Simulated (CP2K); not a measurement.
# Near-edge X-ray absorption of cyclopentane by TDDFT, part 2 of 2

Where do the core excitations of cyclopentane lie (C K edge), and which settings decide that?

CP2K 2026.2; core excitations of cyclopentane by linear-response TDDFT with core-valence separation.

So far. Step 4 (GW2X correction, C K edge): Against PBEh(45%) in aug-cc-pVDZ, the leading line moves by +5.93 eV, to 289.52 eV. Step 5 (Another functional, C K edge): Against PBEh(45%) in aug-cc-pVDZ, the leading line moves by +2.04 eV, to 285.63 eV; the strength of C1's goes from 0.0081 to 0.0101.

## (6) GW2X on another functional, C K edge

Level of this step: core excitations by linear-response TDDFT with core-valence separation, all-electron GAPW, BHandHLYP, GW2X correction of the core level (CP2K).

Changed: functional from PBEh(45%) to BHandHLYP and GW2X switched on. The orbitals of the earlier run with this functional and basis are copied in, so most of the SCF is skipped.

Input file run.inp:

```
&GLOBAL
  PROJECT mol
  RUN_TYPE ENERGY
  PRINT_LEVEL LOW
  PREFERRED_DIAG_LIBRARY SCALAPACK
&END GLOBAL
&FORCE_EVAL
  &DFT
    BASIS_SET_FILE_NAME EMSL_BASIS_SETS
    POTENTIAL_FILE_NAME POTENTIAL
    AUTO_BASIS RI_XAS MEDIUM
    CHARGE 0
    &MGRID
      CUTOFF 300
      REL_CUTOFF 50
      NGRIDS 5
    &END MGRID
    &QS
      METHOD GAPW
    &END QS
    &POISSON
      PERIODIC NONE
      PSOLVER WAVELET
    &END POISSON
    &SCF
      SCF_GUESS RESTART
      EPS_SCF 1.0E-07
      MAX_SCF 60
    &END SCF
    &XC
      &XC_FUNCTIONAL
        &HYB_GGA_XC_BHANDHLYP
        &END HYB_GGA_XC_BHANDHLYP
      &END XC_FUNCTIONAL
      &HF
        FRACTION 0.5
        &MEMORY
          MAX_MEMORY 6000
        &END MEMORY
      &END HF
    &END XC
    &XAS_TDP
      &DONOR_STATES
        DEFINE_EXCITED BY_INDEX
        ATOM_LIST 1
        STATE_TYPES 1s
        N_SEARCH 5
        LOCALIZE
      &END DONOR_STATES
      TAMM_DANCOFF T
      N_EXCITED 30
      GRID C 150 200
      &KERNEL
        RI_REGION 3
        &XC_FUNCTIONAL
          &HYB_GGA_XC_BHANDHLYP
          &END HYB_GGA_XC_BHANDHLYP
        &END XC_FUNCTIONAL
        &EXACT_EXCHANGE
          FRACTION 0.5
        &END EXACT_EXCHANGE
      &END KERNEL
      &GW2X
      &END GW2X
    &END XAS_TDP
    &LOCALIZE
    &END LOCALIZE
  &END DFT
  &SUBSYS
    &CELL
      ABC 12 12 12
      PERIODIC NONE
    &END CELL
    &TOPOLOGY
      &CENTER_COORDINATES
      &END CENTER_COORDINATES
    &END TOPOLOGY
    &COORD
      C     0.452924    0.861134    0.845378
      C     1.281308   -0.182245    0.072029
      C     0.240640   -1.160666   -0.542252
      C    -1.145068   -0.475050   -0.380170
      C    -0.835214    0.980574    0.017639
      H     0.212527    0.486045    1.853021
      H     0.980393    1.816766    0.970460
      H     2.015609   -0.694392    0.707907
      H     1.847732    0.317104   -0.727899
      H     0.256981   -2.134035   -0.034165
      H     0.467251   -1.358675   -1.598530
      H    -1.715619   -0.961799    0.424518
      H    -1.757795   -0.542743   -1.288892
      H    -0.641606    1.587854   -0.881304
      H    -1.660063    1.460130    0.562260
    &END COORD
    &KIND C
      BASIS_SET aug-cc-pVDZ
      POTENTIAL ALL
    &END KIND
    &KIND H
      BASIS_SET aug-cc-pVDZ
      POTENTIAL ALL
    &END KIND
  &END SUBSYS
&END FORCE_EVAL
```

Started as:

```
$ OMP_NUM_THREADS=2 cp2k.psmp -i run.inp -o run.out
```

Numbers of over 12 decimals in the logs are rounded to 6 here.

The program printed:

```text
 [... SCF ...]
 Total energy:                                              -196.441632
 [...]
  # Start of calculations for donor state of type 1s for atom   1 of kind C
    The following localized MO(s) have been associated with the donor state(s)
    based on the overlap with the components of a minimal STO basis:
                                             Spin   MO index     overlap(sum)
                                                1          1          0.99061
[...]
4                        0.000001
      Final GW2X shift for this donor MO (eV):   3.474636
    Calculations done:
    First singlet XAS excitation energy (eV):                289.101321
    Ionization potentials for XPS (GW2X):                    291.404933
  !===========================================================================!
  !     End of TDDFPT driven X-rays absorption spectroscopy calculations      !
  !===========================================================================!
 ENERGY| Total FORCE_EVAL ( QS ) energy [hartree]           -195.171698
```

The job ended after 30 s (2 threads of Arm Neoverse V1, shared host; peak memory 2.1 GiB; 54 s of CPU time).

The closing ENERGY line (-195.172 Ha) differs from the SCF total energy (-196.442 Ha); it is printed after the GW2X step and isn't used here.

Against PBEh(45%) in aug-cc-pVDZ, the leading line moves by +5.51 eV, to 289.10 eV.

```
atom  GW2X shift (eV)  core ionisation energy (eV)  leading line (eV)  term value (eV)
  C1             3.47                       291.40             289.10             2.30
```

## (7) Another basis, C K edge

Changed: basis from aug-cc-pVDZ to pc-1.

Input file run.inp:

```
&GLOBAL
  PROJECT mol
  RUN_TYPE ENERGY
  PRINT_LEVEL LOW
  PREFERRED_DIAG_LIBRARY SCALAPACK
&END GLOBAL
&FORCE_EVAL
  &DFT
    BASIS_SET_FILE_NAME EMSL_BASIS_SETS
    POTENTIAL_FILE_NAME POTENTIAL
    AUTO_BASIS RI_XAS MEDIUM
    CHARGE 0
    &MGRID
      CUTOFF 300
      REL_CUTOFF 50
      NGRIDS 5
    &END MGRID
    &QS
      METHOD GAPW
    &END QS
    &POISSON
      PERIODIC NONE
      PSOLVER WAVELET
    &END POISSON
    &SCF
      SCF_GUESS ATOMIC
      EPS_SCF 1.0E-07
      MAX_SCF 60
    &END SCF
    &XC
      &XC_FUNCTIONAL
        &HYB_GGA_XC_PBEH
          _BETA 0.45
        &END HYB_GGA_XC_PBEH
      &END XC_FUNCTIONAL
      &HF
        FRACTION 0.45
        &MEMORY
          MAX_MEMORY 6000
        &END MEMORY
      &END HF
    &END XC
    &XAS_TDP
      &DONOR_STATES
        DEFINE_EXCITED BY_INDEX
        ATOM_LIST 1
        STATE_TYPES 1s
        N_SEARCH 5
        LOCALIZE
      &END DONOR_STATES
      TAMM_DANCOFF T
      N_EXCITED 30
      GRID C 150 200
      &KERNEL
        RI_REGION 3
        &XC_FUNCTIONAL
          &HYB_GGA_XC_PBEH
            _BETA 0.45
          &END HYB_GGA_XC_PBEH
        &END XC_FUNCTIONAL
        &EXACT_EXCHANGE
          FRACTION 0.45
        &END EXACT_EXCHANGE
      &END KERNEL
    &END XAS_TDP
    &LOCALIZE
    &END LOCALIZE
  &END DFT
  &SUBSYS
    &CELL
      ABC 12 12 12
      PERIODIC NONE
    &END CELL
    &TOPOLOGY
      &CENTER_COORDINATES
      &END CENTER_COORDINATES
    &END TOPOLOGY
    &COORD
      C     0.452924    0.861134    0.845378
      C     1.281308   -0.182245    0.072029
      C     0.240640   -1.160666   -0.542252
      C    -1.145068   -0.475050   -0.380170
      C    -0.835214    0.980574    0.017639
      H     0.212527    0.486045    1.853021
      H     0.980393    1.816766    0.970460
      H     2.015609   -0.694392    0.707907
      H     1.847732    0.317104   -0.727899
      H     0.256981   -2.134035   -0.034165
      H     0.467251   -1.358675   -1.598530
      H    -1.715619   -0.961799    0.424518
      H    -1.757795   -0.542743   -1.288892
      H    -0.641606    1.587854   -0.881304
      H    -1.660063    1.460130    0.562260
    &END COORD
    &KIND C
      BASIS_SET pc-1
      POTENTIAL ALL
    &END KIND
    &KIND H
      BASIS_SET pc-1
      POTENTIAL ALL
    &END KIND
  &END SUBSYS
&END FORCE_EVAL
```

The program printed:

```text
 [... SCF ...]
 Total energy:                                              -196.305500
 [...]
  # Start of calculations for donor state of type 1s for atom   1 of kind C
    The following localized MO(s) have been associated with the donor state(s)
    based on the overlap with the components of a minimal STO basis:
                                             Spin   MO index     overlap(sum)
                                                1          4          0.99816
    The next best overlap for spin 1 is 0.00000 for MO with index    1
    Mulliken population analysis retricted to the associated MO(s) yields:
                                                  Spin  MO index     charge
                                                     1         4      0.999
    Calculations done:
    First singlet XAS excitation energy (eV):                284.085439
  !===========================================================================!
  !     End of TDDFPT driven X-rays absorption spectroscopy calculations      !
  !===========================================================================!
 ENERGY| Total FORCE_EVAL ( QS ) energy [hartree]           -196.305500
```

The job ended after 30 s (2 threads; peak memory 1.1 GiB; 49 s of CPU time).

Against PBEh(45%) in aug-cc-pVDZ, the leading line moves by +0.49 eV, to 284.08 eV; the strength of C1's goes from 0.0081 to 0.0146. The next line of C1 over the strength cut lies 0.31 eV higher, against 0.46.

```
                               atom  energy (eV)  states  strength, one atom
C1 (bonded to 2 C and 2 H), 2 alike       284.08       1              0.0146
                                          284.39       1              0.0275
                                          285.72       1              0.0242
                                          285.90       1              0.0086
```

## (8) The C K edge level by level

```
           level  exact exchange (%)  C1 (eV)
       PBEh(45%)                  45   283.59
       BHandHLYP                  50   285.63
PBEh(45%) + GW2X                  45   289.52
BHandHLYP + GW2X                  50   289.10
```

Leading lines.

## (9) What came out

- C 1s ionisation energy, PBEh(45%) + GW2X: C1 291.44 eV
- C K edge, leading lines, PBEh(45%) + GW2X: C1 289.52 eV

In words: With GW2X the ionisation energy of C1 follows the functional less (291.44 and 291.40 eV) than the term value does (1.92 and 2.30 eV). At the C K edge the leading line of C1 moves from 283.6 eV (PBEh(45%)) to 285.6 eV (BHandHLYP); with GW2X it lies at 289.5 eV (PBEh(45%)) and 289.1 eV (BHandHLYP). Lines are vertical, at one geometry, with no vibrational structure. GW2X ionisation energies and lines can be off by 1 to 2 eV either way, and a good line position may hide errors that cancel. Atoms with the same bonds but other surroundings in this conformer are left out. These values hold no scalar relativity, about 0.1 eV for C 1s. Rydberg lines, and the discretised continuum above threshold, depend on the basis and the box.

[Banner, clock and machine lines of the logs are left out without a mark of their own.]

[Logs are printed without paths, hosts, clocks, repeated set-up lines and the standing remarks that a program may print on its own settings, such as how far it seeks lower states.]

[Hosts, paths, dates, database ids (printed as entryN), source tags and the programs' standing remarks are cut or masked in the printed files.]
